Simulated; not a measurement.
# H-type TaSe2 bilayer (3R stacking) in a perpendicular field, part 2 of 2

Aim: how the H-type TaSe2 bilayer (3R stacking) screens a field along its normal, and what the field does to its bands. A positive field points along +c.

Plane-wave DFT, PBE-D4, built-in PAW (the session's first sound run).

So far. Step 11 (Field on, atoms free, field -0.1 V/Å): The dipole is -0.0671 e·Å.

## 12. Response, atoms relaxed

This step: plane-wave DFT, PBE-D4, built-in PAW; response to a field along the normal, atoms relaxed.

The same analysis on the two relaxed runs holds the ionic part too; their mesh is coarser, so small differences from the held value can come from that.

This step gave:

```yaml
equivalent_conductor_thickness_p_eps_0ae: 11.95 Å
distance_between_the_outer_atoms: 9.734 Å
```

Table of dipole of the cell by applied field:

```
applied field (V/Å)  dipole of the cell (e·Å)
            -0.1000                   -0.0671
             0.1000                    0.0682
```

Local field over the applied field, running mean. From the potentials at -0.1 and 0.1 V/Å; running mean over 2.5 Å. The local field over applied field by z:

| z (Å) | local field over applied field |
| --- | --- |
| 5 | 0.996 |
| 6 | 0.964 |
| 7 | 0.798 |
| 8 | 0.464 |
| 9 | 0.172 |
| 10 | -0.0113 |
| 11 | -0.0191 |
| 12 | 0.00828 |
| 13 | 0.0235 |
| 14 | 0.00578 |
| 15 | 0.0349 |
| 16 | -0.00173 |
| 17 | -0.0158 |
| 18 | 0.0302 |
| 19 | 0.232 |
| 20 | 0.554 |
| 21 | 0.859 |
| 22 | 0.979 |
| 23 | 0.998 |

Electrons, planar mean, per unit field. Table of induced electron density by z:

```
z (Å)  induced electron density (e/Å³ per V/Å)
  4.5                                   6.1e-6
  5.0                                   1.8e-5
  5.5                                   5.5e-5
  6.0                                   1.7e-4
  6.5                                   4.6e-4
  7.0                                  0.00117
  7.5                                  0.00252
  8.0                                  0.00333
  8.5                                   2.1e-4
  9.0                                   3.5e-4
  9.5                                  0.00120
 10.0                                 -0.00558
 10.5                                 -0.00120
 11.0                                  0.00446
 11.5                                  0.00446
 12.0                                  0.00843
 12.5                                 -0.00677
 13.0                                 -0.00247
 13.5                                  -6.7e-4
 14.0                                   4.6e-4
 14.5                                  0.00198
 15.0                                   0.0125
 15.5                                  -0.0112
 16.0                                 -0.00498
 16.5                                 -0.00459
 17.0                                 -0.00174
 17.5                                  0.00446
 18.0                                  0.00207
 18.5                                  0.00425
 19.0                                 -0.00533
 19.5                                 -0.00371
 20.0                                 -0.00349
 20.5                                 -0.00181
 21.0                                  -7.4e-4
 21.5                                  -2.7e-4
 22.0                                  -9.4e-5
 22.5                                  -3.1e-5
 23.0                                  -9.8e-6
 23.5                                  -2.9e-6
```

The induced dipole is that of a conductor 11.95 Å thick.

## 13. A changed input: magnetization = {"spin_polarized": true}

This step: plane-wave DFT, PBE-D4, built-in PAW, but for the change named below.

A run with a changed input: it repeats the earlier run at 0.03 V/Å with magnetization to spin_polarized: true.

Contents of input.yaml:

```yaml
crystal:
  lattice:
    - [3.438698439, 0.0, 0.0]
    - [-1.7193492195, 2.9780002041, 0.0]
    - [0.0, 0.0, 27.7345731405]
  atoms:
    - { symbol: Se, position: [0.3333333333, 0.6666666667, 0.3245047239] }
    - { symbol: Ta, position: [0.0, 0.0, 0.3852511858] }
    - { symbol: Se, position: [0.3333333333, 0.6666666667, 0.445631244] }
    - { symbol: Se, position: [0.6666666667, 0.3333333333, 0.5544406563] }
    - { symbol: Ta, position: [0.3333333333, 0.6666666667, 0.6148542425] }
    - { symbol: Se, position: [0.6666666667, 0.3333333333, 0.6754952761] }
kpoints:
  mp_grid: { grid: [18, 18, 1] }
  band_path:
    path: [[0, 0, 0], [0.5, 0, 0], [0.33333333, 0.33333333, 0], [0, 0, 0]]
    npoints: 16
hamiltonian:
  xc: pbe
  dispersion: d4
scf:
  occupations: { method: fermi_dirac, width: 0.05 }
  convergence: { dr2_threshold: 1.0e-10 }
efield:
  axis: 3
  dipole_correction: true
  ramp_position: 0.97
  ramp_width: 0.06
  amplitude: 0.03
output:
  write_potential: true
  write_density: true
  volumetric_format: npy
magnetization:
  spin_polarized: true
```

Command:

```bash
> dft run input.yaml --threads 4 --pin off --max-ram 12288MiB --backend cpu --events-out ev --progress --plain --runs-dir out
```

Elapsed: 25 s, on 4 threads of Intel Xeon Platinum 8488C (Sapphire Rapids), shared host; peak memory 1.4 GiB.

Numbers from this step:

* energy at zero smearing: -41747.5886 eV
* dipole along the normal: 0.02074 e·Å

Deep bands are left out, so band numbers here count from the lowest band kept and differ from the log's. Electronic bands along the path, in eV, zero at the Fermi level; # counts the bands kept:

```
  point  up #11  up #12  up #13  up #14  down #11  down #12  down #13  down #14
      Γ   -0.82   -0.82    0.50    1.10     -0.82     -0.82      0.50      1.10
halfway   -1.30   -1.01   -0.13   -0.07     -1.30     -1.01     -0.13     -0.07
      M   -0.97   -0.81   -0.40   -0.36     -0.97     -0.81     -0.40     -0.36
halfway   -1.69   -1.53    0.18    0.25     -1.69     -1.53      0.18      0.25
      K   -1.80   -1.73    0.68    0.69     -1.80     -1.73      0.68      0.69
halfway   -1.09   -0.88   -0.10   -0.04     -1.09     -0.88     -0.10     -0.04
      Γ   -0.82   -0.82    0.50    1.10     -0.82     -0.82      0.50      1.10
```

```
                     quantity  this run  earlier run  difference
dipole along the normal (e·Å)   0.02074      0.02074     -8.4e-7
```

The dipole moves by under 0.5 % or 5e-5 e·Å. The run took 17 SCF cycles against 12.

Of the bands kept, 4 cross the Fermi level on this path, both spins counted.

## 14. A changed input

This step: plane-wave DFT, PBE-D4, built-in PAW.

Another changed input: it repeats the earlier run at 0.03 V/Å with scf.n_extra_bands to 2, scf.occupations.width from 0.05 removed and scf.occupations.method from fermi_dirac to tetrahedron_uncorrected.

input.yaml, as its differences from that of step 13:

```diff
@@ -21,4 +21,5 @@
 scf:
-  occupations: { method: fermi_dirac, width: 0.05 }
+  occupations: { method: tetrahedron_uncorrected }
   convergence: { dr2_threshold: 1.0e-10 }
+  n_extra_bands: 2
 efield:
@@ -33,3 +34 @@
   volumetric_format: npy
-magnetization:
-  spin_polarized: true
```

Run time: 17 s. Hardware: 4 threads; peak memory 0.96 GiB.

The electronic bands at the labelled points (eV, zero at the Fermi level):

| point | band 41 | band 42 | band 43 | band 44 | band 45 | band 46 | band 47 |
| --- | --- | --- | --- | --- | --- | --- | --- |
| Γ | -0.84 | -0.84 | -0.81 | -0.81 | 0.52 | 1.11 | 3.17 |
| halfway | -1.47 | -1.35 | -1.29 | -1.00 | -0.12 | -0.06 | 2.53 |
| M | -1.76 | -1.42 | -0.96 | -0.80 | -0.39 | -0.35 | 3.21 |
| halfway | -2.45 | -2.26 | -1.68 | -1.52 | 0.19 | 0.26 | 2.88 |
| K | -2.77 | -2.74 | -1.79 | -1.72 | 0.69 | 0.70 | 2.22 |
| halfway | -1.71 | -1.64 | -1.08 | -0.87 | -0.09 | -0.03 | 2.28 |
| Γ | -0.84 | -0.84 | -0.81 | -0.81 | 0.52 | 1.11 | 3.17 |

```csv
quantity,this run,earlier run,difference
dipole along the normal (e·Å),0.02074,0.02074,5.0e-6
```

The dipole moves by under 0.5 % or 5e-5 e·Å. The run took 18 SCF cycles against 12.

Of the bands kept, 2 cross the Fermi level on this path.

## 15. Results

```
gap without field                             : none
work function, upper face                     : 5.39 eV
equivalent conductor thickness, atoms held    : 11.9 Å
equivalent conductor thickness, atoms relaxed : 12.0 Å
```

What this shows: The induced dipole equals that of a perfect conductor 11.94 Å thick, while the outer atoms lie 9.73 Å apart. There is no gap over 0.03 eV, with or without the field. The first relaxation ran with spin and lost its moment, and the later runs have none; other magnetic states were not tried. Spin-orbit coupling is left out, which matters for the bands of elements this heavy.

[Logs are printed without paths, hosts, clocks, repeated set-up lines and the standing remarks that a program may print on its own settings, such as how far it seeks lower states.]

[Hosts, paths, dates, database ids (printed as entryN), source tags and the programs' standing remarks are cut or masked in the printed files.]

[Maps of the electrostatic potential energy from the program leave out the sawtooth potential of an applied field or a dipole correction, so their vacuum need not be flat; planar profiles and work functions include it.]
